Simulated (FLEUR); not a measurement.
# 2 ML Fe on Cu(001), 3 substrate layers: from one collinear state to anisotropy, part 2 of 2

Wanted: anisotropy for 2 ML Fe on Cu(001), 3 substrate layers, with the cost of each step.

FLEUR MaX-R8.1; PBE; all-electron FLAPW film, Dirac cores, scalar-relativistic bands.

So far. Step 2 (Self-consistent state): After 54 cycles the largest moment stands at 2.85 μB.

## (5) Spin–orbit coupling, moments along z

Level of this step: PBE; all-electron FLAPW film, Dirac cores, scalar-relativistic bands with spin-orbit coupling (FLEUR).

Spin–orbit coupling ties the spins to the lattice and lets orbital moments form.

A new self-consistent run of the start ferro ++, with the moments along z. The k list default-1 (kpts.xml, not shown) is a Γ-centred 25×25×1 mesh.

inp.xml reads:

```
<?xml version="1.0" encoding="UTF-8" standalone="no"?>
<fleurInput fleurInputVersion="0.39">
   <comment>
      Fe2Cu3
   </comment>
   <calculationSetup>
      <cutoffs Kmax="3.68" Gmax="11.0" GmaxXC="11.0" numbands="165"/>
      <scfLoop itmax="150" minDistance="0.00002" maxIterBroyd="15" imix="Anderson" alpha="0.03" precondParam="0.0" spinf="2.0" sdNocoIR="T"/>
      <coreElectrons ctail="T" frcor="F" kcrel="0" coretail_lmax="0"/>
      <xcFunctional name="pbe" relativisticCorrections="F"/>
      <magnetism jspins="2"/>
      <soc l_soc="T" theta="0.0" phi="0.0" spav="F"/>
      <expertModes spex="0" secvar="F"/>
      <geometryOptimization l_f="F" forcealpha="1.0" forcemix="BFGS" epsdisp="0.00001" epsforce="0.00001"/>
      <ldaU l_linMix="F" mixParam="0.05" spinf="1.0"/>
   </calculationSetup>
   <cell>
      <bzIntegration valenceElectrons="65.0" mode="hist" fermiSmearingEnergy="0.00183747">
         <kPointListSelection listName="default-1"/>
         <xi:include xmlns:xi="http://www.w3.org/2001/XInclude" href="kpts.xml"> </xi:include>
      </bzIntegration>
      <xi:include xmlns:xi="http://www.w3.org/2001/XInclude" href="sym.xml"> </xi:include>
      <filmLattice scale="1.0" dVac="18.73" dTilda="21.23">
         <bravaisMatrixFilm>
            <row-1>    4.8305179197025199     0.0000000000000000</row-1>
            <row-2>    0.0000000000000000     4.8305179197025199</row-2>
         </bravaisMatrixFilm>
         <vacuumEnergyParameters vacuum="1" spinUp="-.25" spinDown="-.25"/>
         <vacuumEnergyParameters vacuum="2" spinUp="-.25" spinDown="-.25"/>
      </filmLattice>
   </cell>
   <atomSpecies>
      <species name="Copper (Cu)" element="Cu" atomicNumber="29">
         <mtSphere radius="2.29" gridPoints="757" logIncrement="0.016"/>
         <atomicCutoffs lmax="8" lnonsphr="6"/>
         <electronConfig flipSpins="F">
            <coreConfig>(1s1/2) (2s1/2) (2p1/2) (2p3/2) (3s1/2) (3p1/2) (3p3/2)</coreConfig>
            <valenceConfig>(4s1/2) (3d3/2) (3d5/2)</valenceConfig>
            <stateOccupation state="(4s1/2)" spinUp="0.500000" spinDown="0.500000"/>
         </electronConfig>
         <energyParameters s="4" p="4" d="3" f="4"/>
      </species>
      <species name="Iron (Fe) 2.801" element="Fe" atomicNumber="26">
         <mtSphere radius="2.23" gridPoints="737" logIncrement="0.016"/>
         <atomicCutoffs lmax="8" lnonsphr="6"/>
         <electronConfig flipSpins="F">
            <coreConfig>(1s1/2) (2s1/2) (2p1/2) (2p3/2)</coreConfig>
            <valenceConfig>(3s1/2) (3p1/2) (3p3/2) (4s1/2) (3d3/2) (3d5/2)</valenceConfig>
            <stateOccupation state="(3d3/2)" spinUp="1.4005" spinDown="0.9995"/>
            <stateOccupation state="(3d5/2)" spinUp="3.0" spinDown="0.6"/>
         </electronConfig>
         <energyParameters s="4" p="4" d="3" f="4"/>
         <lo type="SCLO" l="0" n="3" eDeriv="0"/>
         <lo type="SCLO" l="1" n="3" eDeriv="0"/>
      </species>
   </atomSpecies>
   <atomGroups>
      <atomGroup species="Copper (Cu)">
         <filmPos label="                   1">.0000000000 .0000000000 -6.6766391435</filmPos>
         <force calculate="T" relaxXYZ="TTT"/>
      </atomGroup>
      <atomGroup species="Copper (Cu)">
         <filmPos label="                   2">1.000/2.000 1.000/2.000 -3.2609499377</filmPos>
         <force calculate="T" relaxXYZ="TTT"/>
      </atomGroup>
      <atomGroup species="Copper (Cu)">
         <filmPos label="                   3">.0000000000 .0000000000 .1547392681</filmPos>
         <force calculate="T" relaxXYZ="TTT"/>
      </atomGroup>
      <atomGroup species="Iron (Fe) 2.801">
         <filmPos label="                   4">1.000/2.000 1.000/2.000 3.4677997543</filmPos>
         <force calculate="T" relaxXYZ="TTT"/>
      </atomGroup>
      <atomGroup species="Iron (Fe) 2.801">
         <filmPos label="                   5">.0000000000 .0000000000 6.6766391435</filmPos>
         <force calculate="T" relaxXYZ="TTT"/>
      </atomGroup>
   </atomGroups>
   <output dos="F" band="F" slice="F">
      <bandDOS minEnergy="-.5*Htr" maxEnergy="0.5*Htr" sigma="0.015" storeEVData="T"/>
      <plotting iplot="0" polar="F">
         <plot TwoD="T" vec1="  1.0  0.0  0.0" vec2="  0.0  1.0  0.0" vec3="  0.0  0.0  1.0" zero="  0.0  0.0 -0.5" file="plot"/>
      </plotting>
      <moessbauerParams electricFieldGradient="F" isomerShift="F" coreHyperfine="F" valenceHyperfine="F"/>
   </output>
</fleurInput>
```

crystal.txt reads:

```
Fe2Cu3
&input film=T cartesian=F /
2.55620000000  0.00000000000  0.00000000000
0.00000000000  2.55620000000  0.00000000000
0.00000000000  0.00000000000  1.00000000000
1.8897261246
1.0 1.0 1.0

5
29 0.00000000000  0.00000000000  -6.67663914352
29 0.50000000000  0.50000000000  -3.26094993771
29 0.00000000000  0.00000000000  0.15473926811
26 0.50000000000  0.50000000000  3.46779975430 : 2.801
26 0.00000000000  0.00000000000  6.67663914352 : 2.801

&soc 0.0000000 0.0000000 /
&kpt div1=25 div2=25 div3=1 gamma=T /
```

Launch:

```console
$ OMP_NUM_THREADS=1 inpgen -f crystal.txt > inpgen.log  # inp.xml is then edited as shown
$ OMP_NUM_THREADS=1 mpirun -n 4 fleur_MPI > fleur.log
```

The log of the run:

```text
[banner, memory and clock lines left out]
Welcome to FLEUR        (www.flapw.de)
      MaX-Release 8.1          (www.max-centre.eu)

 ========== k-point set info ==========
 Selected k-point list: default-1
 k-point list type: mesh
 0 x 0 x 0
 Number of k points: 160

 [... set-up left out ...]
 Iteration:     1   Distance:     154.87099629 me/bohr^3
 Iteration:     2   Distance:     142.91951911 me/bohr^3
 Iteration:     3   Distance:     116.73273279 me/bohr^3
 Iteration:     4   Distance:      52.74424493 me/bohr^3
 Iteration:     5   Distance:      20.94579472 me/bohr^3
 Iteration:     6   Distance:      17.82130854 me/bohr^3
 Iteration:     7   Distance:      16.91052086 me/bohr^3
 Iteration:     8   Distance:      16.58679738 me/bohr^3
 Iteration:     9   Distance:      20.95618871 me/bohr^3
 Iteration:    10   Distance:      15.55971655 me/bohr^3
[... 34 iterations left out ...]
 Iteration:    45   Distance:       0.00041546 me/bohr^3
 Iteration:    46   Distance:       0.00022744 me/bohr^3
 Iteration:    47   Distance:       0.00024489 me/bohr^3
 Iteration:    48   Distance:       0.00022356 me/bohr^3
 Iteration:    49   Distance:       0.00020007 me/bohr^3
 Iteration:    50   Distance:       0.00019215 me/bohr^3
 Iteration:    51   Distance:       0.00010177 me/bohr^3
 Iteration:    52   Distance:       0.00005749 me/bohr^3
 Iteration:    53   Distance:       0.00006099 me/bohr^3
 Iteration:    54   Distance:       0.00001593 me/bohr^3

 ********************************************************************
 Run finished successfully
 Stop message:
   all done
 ********************************************************************

--- out.xml (last complete iteration) ---
<iteration numberForCurrentRun="   54" overallNumber="   54">
         [... left out ...]
         <bandgap value="0.0000000000" units="eV"/>
         <sumValenceSingleParticleEnergies value="-51.6293875625" units="Htr"/>
         <FermiEnergy value="-0.1606683918" units="Htr"/>
         [... left out ...]
         <magneticMomentsInMTSpheres units="muBohr">
            <globalMagMoment atomType="1" vec="0.00000   0.00000  -0.00387"/>
            <globalMagMoment atomType="2" vec="0.00000   0.00000  -0.00966"/>
            <globalMagMoment atomType="3" vec="0.00000   0.00000   0.06667"/>
            <globalMagMoment atomType="4" vec="0.00000   0.00000   2.55702"/>
            <globalMagMoment atomType="5" vec="0.00000   0.00000   2.80991"/>
         </magneticMomentsInMTSpheres>
         <orbitalMomentsInMTSpheres units="muBohr">
            <globalMagMoment atomType="1" vec="0.00000   0.00000   0.00035"/>
            <globalMagMoment atomType="2" vec="0.00000   0.00000  -0.00020"/>
            <globalMagMoment atomType="3" vec="0.00000   0.00000   0.00372"/>
            <globalMagMoment atomType="4" vec="0.00000   0.00000   0.06537"/>
            <globalMagMoment atomType="5" vec="0.00000   0.00000   0.07620"/>
         </orbitalMomentsInMTSpheres>
         [... left out ...]
         <totalEnergy value="    -7510.6461675184" units="Htr">
            <sumOfEigenvalues value="    -4376.1907429227">
               <coreElectrons value="-4324.5613553603"/>
               <valenceElectrons value="-51.6293875625"/>
            </sumOfEigenvalues>
         [... left out ...]
            <freeEnergy value="-7510.6474427496"/>
            <extrapolationTo0K value="-7510.6468051340"/>
         </totalEnergy>
         <densityConvergence units="me/bohr^3">
            <chargeDensity spin="1" distance="0.0000103273"/>
            <chargeDensity spin="2" distance="0.0000086906"/>
            <overallChargeDensity distance="0.0000159305"/>
            <spinDensity distance="0.0000105157"/>
         </densityConvergence>
      </iteration>
```

Wall time 34 min (4 MPI ranks of Arm Neoverse V1, shared host); peak memory 1.2 GiB.

Spin moment in the muffin-tin sphere by atom:

```csv
atom,spin moment in the muffin-tin sphere (μB)
Cu1,0.00
Cu2,-0.01
Cu3,0.07
Fe4,2.56
Fe5,2.81
```

Numbers from this step:

```
free energy                                                       : -204375.1285 eV
program's band gap on this mesh (in a metal only a level spacing) : 0 eV
magnetization                                                     : 5.432 μB
final state                                                       : ferromagnetic
orbital moment along the spin                                     : 0.0762 μB
```

Orbital moment in the sphere, along the spin axis by atom:

```csv
atom,"orbital moment in the sphere, along the spin axis (μB)"
Cu1,0.0003
Cu2,-0.0002
Cu3,0.0037
Fe4,0.0654
Fe5,0.0762
```

## (6) What came out

| Item | Value |
| --- | --- |
| reference state | ferromagnetic |
| largest sphere moment | 2.85 μB |
| easy direction of those tried | the plane normal to z |
| energy along x less z, force theorem | -0.105 meV a primitive cell |
| orbital moment on the atom of largest spin, along its spin (spin–orbit run) | 0.0762 μB |

What this shows: By the force theorem the moments prefer the plane normal to z, with no direction in it resolved; shape anisotropy is not in it, and in a film it favours the plane. The difference for the second direction goes from -0.044 meV (mesh 16×16×1, 145 states, 9.3 min of CPU time) to -0.11 meV (mesh 25×25×1, 145 states, 23 min), so it is not converged. The orbital moment is parallel to the spin. The state was typed, and no other order was converged beside it, so it need not be the ground state. A substrate of 3 unrelaxed layers is a model; thickness and relaxation can move these numbers.

[Logs and program files are shortened in this print: banners, set-up blocks, solver, clock and traceback lines can be left out without a mark of their own.]

[Logs are printed without paths, hosts, clocks, repeated set-up lines and the standing remarks that a program may print on its own settings, such as how far it seeks lower states.]

[Hosts, paths, dates, database ids (printed as entryN), source tags and the programs' standing remarks are cut or masked in the printed files.]

[Where a cell is said to come from a database of computed structures, the database is the Materials Project.]
